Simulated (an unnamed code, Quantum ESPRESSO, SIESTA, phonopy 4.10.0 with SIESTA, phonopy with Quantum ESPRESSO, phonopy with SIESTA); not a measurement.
# RbSrBr3 (Pm-3m): what a setting does to phonons from forces, part 3 of 3

Aim: how the phonons of RbSrBr3 (Pm-3m) from displaced cells move with one setting.

Quantum ESPRESSO 7.5; DFT PBE, scalar-relativistic, plane waves, JTH PAW pseudopotentials (first level; the others are named where they enter).

So far, highest optical zone-centre mode (no LO-TO term) (cm⁻¹): step 5 (force constants by phonopy, Quantum ESPRESSO PBE (own cell)) 159; step 7 (from forces to phonons, shift 0.02 Å) 225; step 10 (from forces to phonons, shift 0.001 Å) 225; step 13 (force constants by phonopy, shift 0.005 Å) 225; step 16 (force constants by phonopy, shift 0.05 Å) 225.

The structure was built from a prototype and need not be the compound's stable phase.

## 19. Force constants by phonopy, shift 0.1 Å

Level of this step: DFT PBE, numerical atomic orbitals (SZ), PseudoDojo norm-conserving pseudopotentials converted to PSML (phonopy 4.10.0 with SIESTA).

File phonons.py:

```python
import numpy as np
import phonopy

ph = phonopy.load('phonopy_disp.yaml', produce_fc=False, is_nac=False)
f = np.load('forces.npy')
ph.forces = f - f.mean(axis=1, keepdims=True)
ph.produce_force_constants()
ph.symmetrize_force_constants()
ph.run_qpoints([[0, 0, 0]])
print('THz', np.round(ph.qpoints.frequencies[0], 3))
ph.set_irreps([0, 0, 0], degeneracy_tolerance=0.05)
ph.show_irreps()
```

On the command line:

```sh
$ python phonons.py
```

The program printed:

```text
THz [-1.128 -1.128 -1.128 -0.497 -0.497 -0.497 -0.    -0.     0.     2.329
  2.329  2.329  6.786  6.786  6.786]

-------------------------------
  Irreducible representations
-------------------------------
q-point: [0. 0. 0.]
Point group: m-3m
Point group at q-point: m-3m

Original rotation matrices:

     1         2         3         4         5         6
 --------  --------  --------  --------  --------  --------
  1  0  0  -1  0  0   0 -1  0   0  1  0  -1  0  0   1  0  0
  0  1  0   0 -1  0   1  0  0  -1  0  0   0 -1  0   0  1  0
  0  0  1   0  0 -1   0  0  1   0  0 -1   0  0  1   0  0 -1

     7         8         9        10        11        12
 --------  --------  --------  --------  --------  --------
[...]
13        14        15        16        17        18
 --------  --------  --------  --------  --------  --------
[...]
37        38        39        40        41        42
[...]
43        44        45        46        47        48
[...]
Transformation matrix:

 1.000  0.000  0.000
 0.000  1.000  0.000
[...]
C2        sgd       C3        S6        C4        S4
[...]
C3        S6        C2        sgd       C3        S6
[...]
C4        S4        C3        S6        C4        S4
[...]
C3        S6        C2        sgd       C3        S6
 --------  --------  --------  --------  --------  --------
[...]
C2        sgd       C3        S6        C4        S4
 --------  --------  --------  --------  --------  --------
[...]
0  0 -1   0  0  1   0  0 -1   0  0  1   0  0 -1   0  0  1
  0 -1  0   0  1  0  -1  0  0   1  0  0   0  1  0   0 -1  0

Character table:

  1 (  -1.128): T1u
    ( 3,   0.0) ( 3, 180.0) ( 1,   0.0) ( 1, 180.0) ( 1, 180.0) ( 1,   0.0)
    ( 1,   0.0) ( 1, 180.0) ( 1, 180.0) ( 1,   0.0) ( 1, 180.0) ( 1,   0.0)
    ( 1, 180.0) ( 1,   0.0) ( 1, 180.0) ( 1,   0.0) ( 0,   0.0) ( 0,   0.0)
[...]
4 (  -0.497): T2u
[...]
7 (  -0.000): T1u
[...]
10 (   2.329): T1u
[...]
13 (   6.786): T1u
[...]
( 0,   0.0) ( 0,   0.0) ( 1, 180.0) ( 1,   0.0) ( 0,   0.0) ( 0,   0.0)
    ( 1, 180.0) ( 1,   0.0) ( 0,   0.0) ( 0,   0.0) ( 1,   0.0) ( 1, 180.0)
```

The highest optical mode goes from 159 cm⁻¹ in the first run to 226 cm⁻¹ in the same cell.

## 20. The two compared: Quantum ESPRESSO PBE JTH PAW 40 (own cell) and SIESTA PBE SZ, shift 0.1 A

Numbers from this step:

```
root-mean-square difference : 35.88 cm⁻¹
largest difference          : 66.98 cm⁻¹
```

Optical modes, paired by symmetry label. Frequencies side by side, by row:

```csv
q (reciprocal lattice),mode,Quantum ESPRESSO PBE JTH PAW 40 (own cell) (cm⁻¹),"SIESTA PBE SZ, shift 0.1 A (cm⁻¹)"
0 0 0,1,-32.79,-37.62
0 0 0,2,-32.79,-37.62
0 0 0,3,-32.79,-37.62
0 0 0,4,-26.03,-16.59
0 0 0,5,-26.03,-16.59
0 0 0,6,-26.03,-16.59
0 0 0,10,54.21,77.7
0 0 0,11,54.21,77.7
0 0 0,12,54.21,77.7
0 0 0,13,159.4,226.4
0 0 0,14,159.4,226.4
0 0 0,15,159.4,226.4
```

The largest difference on the solved modes is 67.0 cm⁻¹, 42 % of the first level's highest frequency, on a mode that goes from 159 to 226 cm⁻¹.

## 21. Forces on displaced atoms, shift 0.2 Å

File forces.py:

```python
import os
import numpy as np
from ase.io import read, write
from ase.units import Rydberg
from ase.calculators.siesta import Siesta
from ase.calculators.siesta.parameters import Species
from glob import glob

def calculator(label):
    return Siesta(label='siesta', directory=label, command='mpirun -n 2 siesta < PREFIX.fdf > PREFIX.out', xc='PBE', basis_set='SZ',
                  energy_shift=0.005 * Rydberg, mesh_cutoff=800 * Rydberg, spin='non-polarized', pseudo_path=os.path.abspath('pseudo'), symlink_pseudos=True,
                  species=[Species(symbol=e, basis_set='SZ', pseudopotential=e + '.psml') for e in ['Rb', 'Sr', 'Br']],
                  fdf_arguments={'kgrid.MonkhorstPack': ['4 0 0 0.0', '0 4 0 0.0', '0 0 4 0.0'], 'SCF.DM.Tolerance': 1e-6, 'MaxSCFIterations': 200, 'SCF.MustConverge': True,
                                 'ElectronicTemperature': '0.01 eV', 'SCF.Mixer.Weight': 0.2, 'SCF.Mixer.History': 8, 'Diag.ParallelOverK': True,
                                 'Grid.CellSampling': ['0.5 0.5 0.0', '0.5 0.0 0.5', '0.0 0.5 0.5']})

forces = []
for name in sorted(glob('POSCAR-*')):
    atoms = read(name, format='vasp')
    atoms.calc = calculator(name.replace('POSCAR', 'disp'))
    forces.append(atoms.get_forces())
    print(name, 'energy', round(atoms.get_potential_energy(), 6), 'eV  largest force', round(float(abs(forces[-1]).max()), 5), 'eV/A', flush=True)
np.save('forces.npy', np.array(forces))
```

File POSCAR:

```
Rb Sr Br
 1.0000000000000000
     6.0014186000000027    0.0000000000000000    0.0000000000000000
     0.0000000000000000    6.0014186000000027    0.0000000000000000
     0.0000000000000000    0.0000000000000000    6.0014186000000027
 Rb  Sr  Br 
   1   1   3
Direct
  0.0000000000000000  0.0000000000000000  0.0000000000000000
  0.5000000000000000  0.5000000000000000  0.5000000000000000
  0.5000000000000000  0.5000000000000000  0.0000000000000000
  0.5000000000000000  0.0000000000000000  0.5000000000000000
  0.0000000000000000  0.5000000000000000  0.5000000000000000
```

File displace.py:

```python
import phonopy
from phonopy.interface.calculator import read_crystal_structure, write_supercells_with_displacements

cell, info = read_crystal_structure('POSCAR', interface_mode='vasp')
ph = phonopy.Phonopy(cell, supercell_matrix=[1, 1, 1], primitive_matrix='P')
ph.generate_displacements(distance=0.2)
write_supercells_with_displacements('vasp', ph.supercell, ph.supercells_with_displacements)
ph.save('phonopy_disp.yaml')
print(len(ph.supercells_with_displacements), 'displaced supercells of', len(ph.supercell), 'atoms')
```

On the command line:

```sh
$ python displace.py
$ python forces.py
```

The program printed:

```text
POSCAR-001 energy -2955.868432 eV  largest force 0.0838 eV/A
POSCAR-002 energy -2955.696881 eV  largest force 1.76353 eV/A
POSCAR-003 energy -2955.778606 eV  largest force 1.23068 eV/A
```

The largest force components lie between 0.084 and 1.8 eV/Å.

## 22. Force constants by phonopy, shift 0.2 Å

phonons.py is that of step 19.

On the command line:

```sh
$ python phonons.py
```

The program printed:

```text
THz [-1.129 -1.129 -1.129 -0.641 -0.641 -0.641 -0.     0.     0.     2.313
  2.313  2.313  6.926  6.926  6.926]

-------------------------------
  Irreducible representations
-------------------------------
q-point: [0. 0. 0.]
Point group: m-3m
Point group at q-point: m-3m

Original rotation matrices:

     1         2         3         4         5         6
 --------  --------  --------  --------  --------  --------
  1  0  0  -1  0  0   0 -1  0   0  1  0  -1  0  0   1  0  0
  0  1  0   0 -1  0   1  0  0  -1  0  0   0 -1  0   0  1  0
  0  0  1   0  0 -1   0  0  1   0  0 -1   0  0  1   0  0 -1

     7         8         9        10        11        12
 --------  --------  --------  --------  --------  --------
[...]
13        14        15        16        17        18
 --------  --------  --------  --------  --------  --------
[...]
37        38        39        40        41        42
[...]
43        44        45        46        47        48
[...]
Transformation matrix:

 1.000  0.000  0.000
 0.000  1.000  0.000
[...]
C2        sgd       C3        S6        C4        S4
[...]
C3        S6        C2        sgd       C3        S6
[...]
C4        S4        C3        S6        C4        S4
[...]
C3        S6        C2        sgd       C3        S6
 --------  --------  --------  --------  --------  --------
[...]
C2        sgd       C3        S6        C4        S4
 --------  --------  --------  --------  --------  --------
[...]
0  0 -1   0  0  1   0  0 -1   0  0  1   0  0 -1   0  0  1
  0 -1  0   0  1  0  -1  0  0   1  0  0   0  1  0   0 -1  0

Character table:

  1 (  -1.129): T1u
    ( 3,   0.0) ( 3, 180.0) ( 1,   0.0) ( 1, 180.0) ( 1, 180.0) ( 1,   0.0)
    ( 1,   0.0) ( 1, 180.0) ( 1, 180.0) ( 1,   0.0) ( 1, 180.0) ( 1,   0.0)
    ( 1, 180.0) ( 1,   0.0) ( 1, 180.0) ( 1,   0.0) ( 0,   0.0) ( 0,   0.0)
[...]
4 (  -0.641): T2u
[...]
7 (  -0.000): T1u
[...]
10 (   2.313): T1u
[...]
13 (   6.926): T1u
[...]
( 0,   0.0) ( 0,   0.0) ( 1, 180.0) ( 1,   0.0) ( 0,   0.0) ( 0,   0.0)
    ( 1, 180.0) ( 1,   0.0) ( 0,   0.0) ( 0,   0.0) ( 1,   0.0) ( 1, 180.0)
```

The highest optical mode goes from 159 cm⁻¹ in the first run to 231 cm⁻¹ in the same cell.

## 23. The two compared: Quantum ESPRESSO PBE JTH PAW 40 (own cell) and SIESTA PBE SZ, shift 0.2 A

Numbers from this step:

* root-mean-square difference: 37.76 cm⁻¹
* largest difference: 71.65 cm⁻¹

Optical modes, paired by symmetry label. Frequencies side by side, by row:

```
q (reciprocal lattice)  mode  Quantum ESPRESSO PBE JTH PAW 40 (own cell) (cm⁻¹)  SIESTA PBE SZ, shift 0.2 A (cm⁻¹)
                 0 0 0     1                                             -32.79                             -37.65
                 0 0 0     2                                             -32.79                             -37.65
                 0 0 0     3                                             -32.79                             -37.65
                 0 0 0     4                                             -26.03                             -21.39
                 0 0 0     5                                             -26.03                             -21.39
                 0 0 0     6                                             -26.03                             -21.39
                 0 0 0    10                                              54.21                              77.14
                 0 0 0    11                                              54.21                              77.14
                 0 0 0    12                                              54.21                              77.14
                 0 0 0    13                                              159.4                                231
                 0 0 0    14                                              159.4                                231
                 0 0 0    15                                              159.4                                231
```

The largest difference on the solved modes is 71.7 cm⁻¹, 45 % of the first level's highest frequency, on a mode that goes from 159 to 231 cm⁻¹.

## 24. The ladder

Results are set side by side.

Optical modes at the zone centre, no LO-TO term. Levels:

| level | volume (Å³/atom) | highest (cm⁻¹) | median (cm⁻¹) | lowest optical (cm⁻¹) | imaginary modes |
| --- | --- | --- | --- | --- | --- |
| Quantum ESPRESSO PBE JTH PAW 40 (own cell) | 43.23 | 159.4 | 14.1 | -32.8 | 6 |
| SIESTA PBE SZ, shift 0.02 A | 43.23 | 224.8 | 40.4 | -30.9 | 3 |
| SIESTA PBE SZ, shift 0.001 A | 43.23 | 224.7 | 43.4 | -28.1 | 3 |
| SIESTA PBE SZ, shift 0.005 A | 43.23 | 224.6 | 42.3 | -28.7 | 3 |
| SIESTA PBE SZ, shift 0.05 A | 43.23 | 225.2 | 33.4 | -36.9 | 6 |
| SIESTA PBE SZ, shift 0.1 A | 43.23 | 226.4 | 30.6 | -37.6 | 6 |
| SIESTA PBE SZ, shift 0.2 A | 43.23 | 231 | 27.9 | -37.6 | 6 |

The highest mode spans 159.4 to 231.0 cm⁻¹ over the rows.

## 25. Results

```
space group after relaxation                                                : Pm-3m
highest and lowest optical mode, Quantum ESPRESSO PBE JTH PAW 40 (own cell) : 159 and -33 cm⁻¹
highest and lowest optical mode, SIESTA PBE SZ, shift 0.02 A                : 225 and -31 cm⁻¹
highest and lowest optical mode, SIESTA PBE SZ, shift 0.001 A               : 225 and -28 cm⁻¹
highest and lowest optical mode, SIESTA PBE SZ, shift 0.005 A               : 225 and -29 cm⁻¹
highest and lowest optical mode, SIESTA PBE SZ, shift 0.05 A                : 225 and -37 cm⁻¹
highest and lowest optical mode, SIESTA PBE SZ, shift 0.1 A                 : 226 and -38 cm⁻¹
highest and lowest optical mode, SIESTA PBE SZ, shift 0.2 A                 : 231 and -38 cm⁻¹
highest optical zone-centre mode (no LO-TO term) (first level)              : 159.4 cm⁻¹
```

No other member holds the modes within 2 cm⁻¹ of shift 0.02 A; the nearest moves one by 3.8 cm⁻¹, so the series doesn't show convergence. Against the plane-wave reference shift 0.02 A misses by 24 % of its highest frequency (root mean square), an offset that the series doesn't resolve (program, basis, potentials). With Quantum ESPRESSO PBE the optical modes of RbSrBr3 at the zone centre run from 33i to 159 cm⁻¹, so the structure is a saddle point at this level. Without the LO-TO term the highest polar mode is the transverse one. Every level has imaginary modes at the zone centre, so this structure is a saddle point. All members share one cell. Only the limit of small shifts gives harmonic frequencies; anharmonic terms grow as the square of the shift, soonest in soft modes. Linewidths and thermal expansion are left out. The structure is a hypothetical one, built on a prototype.

[Host names and launcher messages were left out of these logs when they were recorded.]

[Logs are printed without paths, hosts, clocks, repeated set-up lines and the standing remarks that a program may print on its own settings, such as how far it seeks lower states.]

[Hosts, paths, dates, database ids (printed as entryN), source tags and the programs' standing remarks are cut or masked in the printed files.]
